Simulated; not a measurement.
# ZnB2S4 (built on the sites of a database entry of ZnGa2S4): phonon inputs changed, part 3 of 3

Aim: a phonon run on ZnB2S4 (built on the sites of a database entry of ZnGa2S4) at the usual settings, then tests of other inputs against it.

DFT LDA, scalar-relativistic, plane waves, PAW.

So far, highest frequency on the path or at a solved wavevector (cm⁻¹): step 3 (the dispersion) 746.

The structure was built from a prototype and need not be the compound's stable phase.

## 5. Test: a typed displacement of 0.08 Å

The change under test: a typed displacement of 0.08 Å. A short step drowns in force noise and a long one picks up anharmonic terms. Against the base run the input also has finite displacements, to which this key belongs, in place of linear response, in the unit cell and no typed dielectric and Born tensors.

The input, input.yaml:

```yaml
crystal:
  lattice:
    - [-2.4622124214, 2.4622124214, 4.2947311432]
    - [2.4622124214, -2.4622124214, 4.2947311432]
    - [2.4622124214, 2.4622124214, -4.2947311432]
  atoms:
    - { symbol: Zn, position: [0.25, 0.75, 0.5] }
    - { symbol: B, position: [0.0, 0.0, 0.0] }
    - { symbol: B, position: [0.75, 0.25, 0.5] }
    - { symbol: S, position: [0.3800840895, 0.3179034104, 0.4684729424] }
    - { symbol: S, position: [0.6820965896, 0.1505695321, 0.0621806792] }
    - { symbol: S, position: [0.8494304679, 0.9116111471, 0.5315270576] }
    - { symbol: S, position: [0.0883888529, 0.6199159105, 0.9378193208] }
kpoints:
  mp_grid: { grid: [8, 8, 8] }
hamiltonian:
  xc: lda
scf:
  occupations: { method: fixed }
output:
  eigenvalues: true
phonons:
  method: fd
  supercell: [1, 1, 1]
  amplitude: 0.08
```

Run with:

```console
$ dft run input.yaml --threads 8 --pin off --max-ram 14336MiB --backend cpu --events-out ev --progress --plain --runs-dir out
```

Numbers of over 12 decimals in the logs are rounded to 6 here.

Log:

```text
[...]
Crystal: 7 atoms, lattice volume = 104.147 Å³
Basis set: ecut = 420 eV, 2019 PW (Γ)
Bands: 28, of which v1, the nominal top of the filled ones, is band 21 counted from 1 (20 counted from 0)
Symmetry: 4 space group operations
k-points: 78 of 512 (time reversal used)
[...]
SCF iter   1: F=—  HF=-7027.763880 eV  |F-HF|=—  |Δ(HF+E_count)|=         —  Δρ=5.69e-3  dr2=2.11e-2  ethr=1.77e-3  ⟨swp⟩=4.2  Hψ=9015  notcnv=0  defer=317
[...]
SCF iter   9: F=-7027.757265 eV  HF=-7027.757265 eV  |F-HF|=1.64e-10  |Δ(HF+E_count)|=  8.13e-10  Δρ=6.04e-7  dr2=4.27e-10  ethr=2.38e-12  ⟨swp⟩=11.5  Hψ=12272  notcnv=0
SCF 1 converged in 9 iterations: F = -7027.757265 eV  dr2 = 4.27e-10
[...]
Symmetry: 1 space group operations
k-points: 260 of 512 (time reversal used)
[...]
SCF iter   9: F=-7027.706637 eV  HF=-7027.706637 eV  |F-HF|=9.09e-12  |Δ(HF+E_count)|=  6.91e-11  Δρ=1.19e-7  dr2=2.16e-11  ethr=1.00e-12  ⟨swp⟩=5.0  Hψ=27082  notcnv=0
SCF 2 converged in 9 iterations: F = -7027.706637 eV  dr2 = 2.16e-11
Symmetry: 2 space group operations
k-points: 150 of 512 (time reversal used)
[...]
SCF iter   9: F=-7027.715609 eV  HF=-7027.715609 eV  |F-HF|=1.82e-12  |Δ(HF+E_count)|=  2.18e-11  Δρ=9.80e-8  dr2=1.27e-11  ethr=1.00e-12  ⟨swp⟩=5.0  Hψ=14659  notcnv=0
SCF 3 converged in 9 iterations: F = -7027.715609 eV  dr2 = 1.27e-11
[...]
SCF iter   9: F=-7027.729543 eV  HF=-7027.729543 eV  |F-HF|=3.64e-12  |Δ(HF+E_count)|=  6.37e-12  Δρ=1.10e-7  dr2=1.04e-11  ethr=1.00e-12  ⟨swp⟩=4.0  Hψ=24698  notcnv=0
SCF 4 converged in 9 iterations: F = -7027.729543 eV  dr2 = 1.04e-11
[...]
SCF iter   9: F=-7027.734474 eV  HF=-7027.734474 eV  |F-HF|=1.09e-11  |Δ(HF+E_count)|=  1.73e-11  Δρ=1.52e-7  dr2=2.31e-11  ethr=1.00e-12  ⟨swp⟩=4.4  Hψ=14300  notcnv=0
SCF 5 converged in 9 iterations: F = -7027.734474 eV  dr2 = 2.31e-11
[...]
SCF iter   9: F=-7027.711245 eV  HF=-7027.711245 eV  |F-HF|=9.09e-13  |Δ(HF+E_count)|=  1.00e-11  Δρ=8.38e-8  dr2=9.55e-12  ethr=1.00e-12  ⟨swp⟩=5.0  Hψ=25764  notcnv=0
SCF 6 converged in 9 iterations: F = -7027.711245 eV  dr2 = 9.55e-12
[...]
SCF iter   9: F=-7027.708472 eV  HF=-7027.708472 eV  |F-HF|=2.18e-11  |Δ(HF+E_count)|=  2.26e-10  Δρ=1.69e-7  dr2=4.83e-11  ethr=1.00e-12  ⟨swp⟩=3.3  Hψ=17712  notcnv=0
SCF 7 converged in 9 iterations: F = -7027.708472 eV  dr2 = 4.83e-11
[...]
SCF iter   9: F=-7027.710835 eV  HF=-7027.710835 eV  |F-HF|=1.36e-11  |Δ(HF+E_count)|=  2.73e-12  Δρ=2.20e-7  dr2=4.52e-11  ethr=1.00e-12  ⟨swp⟩=5.0  Hψ=26981  notcnv=0
SCF 8 converged in 9 iterations: F = -7027.710835 eV  dr2 = 4.52e-11
[...]
SCF iter   8: F=-7027.712533 eV  HF=-7027.712533 eV  |F-HF|=1.27e-11  |Δ(HF+E_count)|=  3.82e-11  Δρ=1.21e-7  dr2=2.42e-11  ethr=1.00e-12  ⟨swp⟩=5.0  Hψ=26947  notcnv=0
SCF 9 converged in 8 iterations: F = -7027.712533 eV  dr2 = 2.42e-11
[...]
SCF iter   9: F=-7027.709412 eV  HF=-7027.709412 eV  |F-HF|=9.09e-13  |Δ(HF+E_count)|=  9.46e-11  Δρ=1.66e-7  dr2=2.46e-11  ethr=1.00e-12  ⟨swp⟩=5.0  Hψ=27008  notcnv=0
SCF 10 converged in 9 iterations: F = -7027.709412 eV  dr2 = 2.46e-11
[...]
SCF iter   8: F=-7027.708081 eV  HF=-7027.708081 eV  |F-HF|=6.37e-12  |Δ(HF+E_count)|=  2.18e-11  Δρ=9.34e-8  dr2=1.14e-11  ethr=1.00e-12  ⟨swp⟩=4.9  Hψ=25441  notcnv=0
SCF 11 converged in 8 iterations: F = -7027.708081 eV  dr2 = 1.14e-11
[...]
SCF iter   9: F=-7027.717815 eV  HF=-7027.717815 eV  |F-HF|=1.09e-11  |Δ(HF+E_count)|=  6.82e-11  Δρ=2.15e-7  dr2=3.97e-11  ethr=1.00e-12  ⟨swp⟩=5.0  Hψ=27010  notcnv=0
SCF 12 converged in 9 iterations: F = -7027.717815 eV  dr2 = 3.97e-11
[...]
SCF iter   8: F=-7027.716723 eV  HF=-7027.716723 eV  |F-HF|=1.73e-11  |Δ(HF+E_count)|=  4.55e-12  Δρ=1.20e-7  dr2=2.58e-11  ethr=1.00e-12  ⟨swp⟩=5.0  Hψ=26875  notcnv=0
SCF 13 converged in 8 iterations: F = -7027.716723 eV  dr2 = 2.58e-11
SCF converged after 9 iterations
Free energy (F): -7027.757265 eV
[...]
Internal energy: -7027.757265 eV  (E = F + TS)
E sigma→0 (E₀):  -7027.757265 eV
Fermi energy:    6.819032 eV
[...]
--- Forces (eV/Å), atoms counted from 1 ---
  atom   1  Zn     0.00000000    -0.00000000     0.00000000
  atom   2  B     -0.00000000    -0.00000000     0.00000000
  atom   3  B      0.00000000    -0.00000000     0.00000000
  atom   4  S     -0.00000834     0.00053626    -0.00063746
  atom   5  S      0.00053626     0.00000834     0.00063746
  atom   6  S      0.00000834    -0.00053626    -0.00063746
  atom   7  S     -0.00053626    -0.00000834     0.00063746
  max |Σ_I F_I| component: 7.46e-17 eV/Å
--- Band table (eV; the first three rows and the last of 78) ---
  k-point 0: bands = [... 17 lower, 4.5229, 6.7582, 6.8190, 6.8190, 9.4510, 10.0023, 11.6080, 11.6080, ... 3 higher]
  k-point 1: bands = [... 17 lower, 4.7283, 6.1681, 6.4956, 6.7367, 9.6443, 10.7085, 11.6527, 11.6844, ... 3 higher]
  k-point 2: bands = [... 17 lower, 5.0192, 5.6613, 5.8862, 6.4900, 10.0998, 11.5170, 11.7348, 12.1733, ... 3 higher]
  k-point 77: bands = [... 17 lower, 4.5836, 5.0327, 6.1262, 6.1262, 9.9842, 10.2269, 10.3494, 10.3494, ... 3 higher]
[...]
symmetry images taken by loose's conditions (phonons.symmetry_images: auto; settled by the asymmetry read); asymmetry of the core-correction force 1.6e-7 eV/Å at the most on a site, 9.2e-7 eV/Å summed over every site of the supercell
  ASR residual: 2.952e-2 → 0.000e0 eV/Å²; symmetrization residual: 5.613e-2 eV/Å²
  largest component of a force at the reference: 6.4e-4 eV/Å
  ASR residual per site (eV/Å²): 3.09e-3 2.95e-2 1.32e-2 1.69e-2 1.69e-2 1.69e-2 1.69e-2
[...]
```

Run time: 47 s. Hardware: 8 threads of Intel Xeon 6975P-C (Granite Rapids), shared host; peak memory 1 GiB; 6 min of CPU time.

Numbers from this step:

```
sum-rule residual before enforcement                    : 0.02952 eV/Å²
highest optical mode at the zone centre (no LO-TO term) : 692.3 cm⁻¹
lowest optical zone-centre mode                         : 147.7 cm⁻¹
```

Without the LO-TO term. Patterns of degenerate modes are one choice out of their space. Modes at Γ, with each element's share of the kinetic energy:

| mode | frequency (cm⁻¹) | symmetry | Zn % | B % | S % |
| --- | --- | --- | --- | --- | --- |
| 1 | 0.0 | acoustic | 30 | 10 | 60 |
| 2 | 0.0 | acoustic | 30 | 10 | 60 |
| 3 | 0.0 | acoustic | 30 | 10 | 60 |
| 4 | 147.7 | E | 42 | 4 | 54 |
| 5 | 147.7 | E | 42 | 4 | 54 |
| 6 | 163.6 | B | 62 | 9 | 28 |
| 7 | 281.6 | E | 18 | 7 | 76 |
| 8 | 281.6 | E | 18 | 7 | 76 |
| 9 | 290.0 | A | 0 | 0 | 100 |
| 10 | 327.7 | B | 0 | 8 | 91 |
| 11 | 355.3 | E | 10 | 10 | 80 |
| 12 | 355.3 | E | 10 | 10 | 80 |
| 13 | 378.0 | A | 0 | 0 | 100 |
| 14 | 418.7 | B | 6 | 4 | 90 |
| 15 | 438.4 | A | 0 | 0 | 100 |
| 16 | 594.1 | B | 0 | 79 | 21 |
| 17 | 630.0 | E | 0 | 84 | 16 |
| 18 | 630.0 | E | 0 | 84 | 16 |
| 19 | 677.7 | B | 0 | 90 | 10 |
| 20 | 692.3 | E | 0 | 85 | 15 |
| 21 | 692.3 | E | 0 | 85 | 15 |

With finite displacements and a typed displacement of 0.08 Å in place of linear response, the modes at Γ move by up to 1.6 cm⁻¹.

## 6. What came out

```yaml
highest_optical_mode_at_the_zone_centre_no_lo_to_term_base: 693 cm⁻¹
lowest_optical_zone_centre_mode_base: 149 cm⁻¹
highest_optical_mode_at_the_zone_centre_no_lo_to_term_a_typed_displacement_of_0p08_a: 692 cm⁻¹
lowest_optical_zone_centre_mode_a_typed_displacement_of_0p08_a: 148 cm⁻¹
```

Of the tests that ran, the largest move (13.1 cm⁻¹) comes with looser force threshold. With finite displacements and looser force threshold in place of linear response, the modes at Γ move by up to 13.1 cm⁻¹, and the result is not to be trusted. With finite displacements and a typed displacement of 0.08 Å in place of linear response, the modes at Γ move by up to 1.6 cm⁻¹. The program warns that the interpolation holds no quadrupole term, so branches close to Γ can be off in this crystal. The starting cell was built on a prototype and not taken from a measurement, so the phase need not exist. These are harmonic frequencies at zero temperature: anharmonic shifts, linewidths and thermal expansion are left out.

[Logs are printed without paths, hosts, clocks, repeated set-up lines and the standing remarks that a program may print on its own settings, such as how far it seeks lower states.]

[Hosts, paths, dates, database ids (printed as entryN), source tags and the programs' standing remarks are cut or masked in the printed files.]
